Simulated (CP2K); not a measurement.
# Core excitations of chloroacetaldehyde, part 3 of 3

Aim: the absorption lines of gas-phase chloroacetaldehyde (Cl L₂,₃ and C K edges), atom by atom, and how they depend on functional, basis and the core-level correction.

CP2K 2026.2; core excitations of chloroacetaldehyde by linear-response TDDFT with core-valence separation.

So far. Step 9 (Another basis, Cl L₂,₃ edge): The lowest line over the strength cut lies at 198.53 eV, against 198.54 eV (PBEh(45%), aug-pc-1). Step 10 (Another basis, C K edge): Against PBEh(45%) in aug-pc-1, the leading lines move by -0.02 eV (C2, to 281.30) and +0.09 eV (C3, to 282.88). The next line of C2 over the strength cut lies 5.46 eV higher, against 5.30.

### Step 11. A changed run, Cl L₂,₃ edge

Level of this step: core excitations by linear-response TDDFT with core-valence separation, all-electron GAPW, PBEh(45%), spin-orbit coupling (CP2K).

In this try the input is made faulty on purpose, to show what that does.

The input, run.inp:

```
&GLOBAL
  PROJECT mol
  RUN_TYPE ENERGY
  PRINT_LEVEL LOW
  PREFERRED_DIAG_LIBRARY SCALAPACK
&END GLOBAL
&FORCE_EVAL
  &DFT
    BASIS_SET_FILE_NAME EMSL_BASIS_SETS
    POTENTIAL_FILE_NAME POTENTIAL
    AUTO_BASIS RI_XAS MEDIUM
    CHARGE 0
    &MGRID
      CUTOFF 300
      REL_CUTOFF 50
      NGRIDS 5
    &END MGRID
    &QS
      METHOD GAPW
    &END QS
    &POISSON
      PERIODIC NONE
      PSOLVER WAVELET
    &END POISSON
    &SCF
      SCF_GUESS ATOMIC
      EPS_SCF 1.0E-07
      MAX_SCF 60
    &END SCF
    &RELATIVISTIC
      METHOD ZORA
      ZORA_TYPE MP
      TRANSFORMATION ATOM
    &END RELATIVISTIC
    &XC
      &XC_FUNCTIONAL
        &HYB_GGA_XC_PBEH
          _BETA 0.45
        &END HYB_GGA_XC_PBEH
      &END XC_FUNCTIONAL
      &HF
        FRACTION 0.45
        &MEMORY
          MAX_MEMORY 4800
        &END MEMORY
      &END HF
    &END XC
    &XAS_TDP
      &DONOR_STATES
        DEFINE_EXCITED BY_INDEX
        ATOM_LIST 4
        STATE_TYPES 2p
        N_SEARCH 8
        LOCALIZE
      &END DONOR_STATES
      TAMM_DANCOFF T
      N_EXCITED 16
      EXCITATIONS RCS_SINGLET
      EXCITATIONS RCS_TRIPLET
      SOC
      GRID Cl 150 200
      &KERNEL
        RI_REGION 3
        &XC_FUNCTIONAL
          &HYB_GGA_XC_PBEH
            _BETA 0.45
          &END HYB_GGA_XC_PBEH
        &END XC_FUNCTIONAL
        &EXACT_EXCHANGE
          FRACTION 0.45
        &END EXACT_EXCHANGE
      &END KERNEL
    &END XAS_TDP
    &LOCALIZE
    &END LOCALIZE
  &END DFT
  &SUBSYS
    &CELL
      ABC 5 5 5
      PERIODIC NONE
    &END CELL
    &TOPOLOGY
      &CENTER_COORDINATES
      &END CENTER_COORDINATES
    &END TOPOLOGY
    &COORD
      O     1.561110   -0.132775   -1.088474
      C     0.902497   -0.029921   -0.069914
      C    -0.613821   -0.098414   -0.062207
      Cl   -1.273501    1.167759    1.028738
      H     1.378409    0.116292    0.928642
      H    -0.939103   -1.071662    0.332975
      H    -1.015591    0.048722   -1.069760
    &END COORD
    &KIND O
      BASIS_SET aug-pc-1
      POTENTIAL ALL
    &END KIND
    &KIND C
      BASIS_SET aug-pc-1
      POTENTIAL ALL
    &END KIND
    &KIND Cl
      BASIS_SET aug-pc-1
      POTENTIAL ALL
    &END KIND
    &KIND H
      BASIS_SET aug-pc-1
      POTENTIAL ALL
    &END KIND
  &END SUBSYS
&END FORCE_EVAL
```

On the command line:

```console
> OMP_NUM_THREADS=2 cp2k.psmp -i run.inp -o run.out
```

Numbers of over 12 decimals in the logs are rounded to 6 here.

The program printed:

```text
[banner, memory and clock lines left out]
 [... set-up lines ...]
 [... banner ...]
 TOTAL NUMBERS AND MAXIMUM NUMBERS
  Total number of            - Atomic kinds:                                   4
                             - Atoms:                                          7
                             - Shell sets:                                    47
                             - Shells:                                        53
                             - Primitive Cartesian functions:                 89
                             - Cartesian basis functions:                    131
                             - Spherical basis functions:                    123
  Maximum angular momentum of the orbital basis functions:                     2
 SCF PARAMETERS         Density guess:                                    ATOMIC
                        max_scf:                                              60
                        max_scf_history:                                       0
                        max_diis:                                              4
                        eps_scf:                                        1.00E-07
                        eps_scf_history:                                0.00E+00
                        eps_diis:                                       1.00E-01
                        eps_eigval:                                     1.00E-05
                        level_shift [a.u.]:                             0.000000
                        Mixing method:                           DIRECT_P_MIXING
                        No outer SCF
 Extrapolation method: initial_guess
 Number of electrons:                                                         40
 Number of occupied orbitals:                                                 20
 Number of molecular orbitals:                                                20
 Number of orbital functions:                                                123
 Number of independent orbital functions:                                    123
 SCF WAVEFUNCTION OPTIMIZATION
  Step     Update method      Time    Convergence         Total energy    Change
 *** WARNING in pw/ps_wavelet_methods.F:234 :: Density non-zero on the ***
 *** edges of the unit cell: wrong results in WAVELET solver           ***
     1 P_Mix/Diag. 0.40E+00    5.8   491.90805409      -615.9650292875 -6.16E+02
 *** WARNING in pw/ps_wavelet_methods.F:234 :: Density non-zero on the ***
 *** edges of the unit cell: wrong results in WAVELET solver           ***
     2 P_Mix/Diag. 0.40E+00    0.4   301.83977423      -615.7494822348  2.16E-01
 *** WARNING in pw/ps_wavelet_methods.F:234 :: Density non-zero on the ***
 *** edges of the unit cell: wrong results in WAVELET solver           ***
     3 P_Mix/Diag. 0.40E+00    0.4   154.06510272      -615.7350610342  1.44E-02
 *** WARNING in pw/ps_wavelet_methods.F:234 :: Density non-zero on the ***
 *** edges of the unit cell: wrong results in WAVELET solver           ***
     4 P_Mix/Diag. 0.40E+00    0.4    99.55972891      -615.7721546967 -3.71E-02
[...]
35 P_Mix/Diag. 0.40E+00    0.4     0.09603908      -615.9062742443 -5.43E-07
[...]
36 DIIS/Diag.  0.12E-03    0.4     0.39279386      -615.9062747034 -4.59E-07
[...]
37 P_Mix/Diag. 0.40E+00    0.4     0.01673659      -615.9062776069 -2.90E-06
[...]
38 DIIS/Diag.  0.32E-05    0.4     0.02114847      -615.9062776087 -1.81E-09
[...]
39 DIIS/Diag.  0.65E-05    0.4     0.00130256      -615.9062776158 -7.07E-09
[...]
40 DIIS/Diag.  0.62E-05    0.4     0.00698836      -615.9062776161 -2.46E-10
[...]
*** WARNING in pw/ps_wavelet_methods.F:234 :: Density non-zero on the ***
 *** edges of the unit cell: wrong results in WAVELET solver           ***
    59 DIIS/Diag.  0.12E-06    0.4     0.00002334      -615.9062776218  9.58E-11
 *** WARNING in pw/ps_wavelet_methods.F:234 :: Density non-zero on the ***
 *** edges of the unit cell: wrong results in WAVELET solver           ***
    60 DIIS/Diag.  0.11E-06    0.4     0.00002347      -615.9062776218 -1.47E-11
  Leaving inner SCF loop after reaching    60 steps.
  Electronic density on regular grids:        -27.5247406300       12.4752593700
  Core density on regular grids:               40.0000000000       -0.0000000000
  Hard and soft densities (Lebedev):         -318.0979042306     -305.6226452887
  Total Rho_soft + Rho1_hard - Rho1_soft      -39.9999995719
  Total charge density (r-space):               0.0000004281
  Total Rho_soft + Rho0_soft (g-space):        -0.0000002649
  Overlap energy of the core charge distribution:               3.57118e-06
  Self energy of the core charge distribution:               -334.209462
  Core Hamiltonian energy:                                   -290.232479
  Hartree energy:                                             101.159146
  Exchange-correlation energy:                                 -7.993513
  Hartree-Fock Exchange energy:                               -20.556082
  GAPW| Exc from hard and soft atomic rho1:                   -18.934462
  GAPW| local Eh = 1 center integrals:                        -45.139429
  Total energy:                                              -615.906278
 *******************************************************************************
 *   ___                                                                       *
 *  /   \                                                                      *
 * [ABORT]                                                                     *
 *  \___/     SCF run NOT converged. To continue the calculation regardless,   *
 *    |             please set the keyword IGNORE_CONVERGENCE_FAILURE.         *
 *  O/|                                                                        *
 * /| |                                                                        *
 * / \                                                            qs_scf.F:702 *
 *******************************************************************************
```

Run time: 30 s. Hardware: 2 threads of Arm Neoverse V1, shared host; peak memory 0.5 GiB.

No converged result was reached; the numbers in the log don't describe the system.

The fault put into the input: the box is far too small for the diffuse states.

### Step 12. The Cl L₂,₃ edge level by level

| level | exact exchange (%) | Cl4 (eV) |
| --- | --- | --- |
| PBE0 | 25 | 194.1 |
| PBEh(45%) | 45 | 198.5 |
| PBEh(45%) + GW2X | 45 | 202.3 |

First maxima of the broadened partial spectra.

### Step 13. The C K edge level by level

| level | exact exchange (%) | C2 (eV) | C3 (eV) |
| --- | --- | --- | --- |
| PBE0 | 25 | 276.32 | 278.21* |
| PBEh(45%) | 45 | 281.32 | 282.79 |
| PBEh(45%) + GW2X | 45 | 288.04 | 288.51 |

Leading lines; a star marks one with a weaker line over the strength cut below it.

### Step 14. Outcome

| Property | Result |
| --- | --- |
| C 1s ionisation energy, PBEh(45%) + GW2X | C2 295.74 and C3 293.75 eV |
| Cl L₂,₃ edge, leading lines, PBEh(45%) + GW2X | Cl4 202.32 eV |
| C K edge, leading lines, PBEh(45%) + GW2X | C2 288.04 eV and C3 288.51 eV |

At the C K edge the leading line of C2 moves from 276.3 eV (PBE0) to 281.3 eV (PBEh(45%)); with GW2X it lies at 288.0 eV (PBEh(45%)). At PBEh(45%) + GW2X the leading lines run from C2 (bonded to C, O and H) to C3 (bonded to C, Cl and 2 H) over 0.47 eV. Lines are vertical, at one geometry, with no vibrational structure. GW2X ionisation energies and lines can be off by 1 to 2 eV either way, and a good line position may hide errors that cancel. Rydberg lines, and the discretised continuum above threshold, depend on the basis and the box.

[Banner, clock and machine lines of the logs are left out without a mark of their own.]

[Logs are printed without paths, hosts, clocks, repeated set-up lines and the standing remarks that a program may print on its own settings, such as how far it seeks lower states.]

[Hosts, paths, dates, database ids (printed as entryN), source tags and the programs' standing remarks are cut or masked in the printed files.]
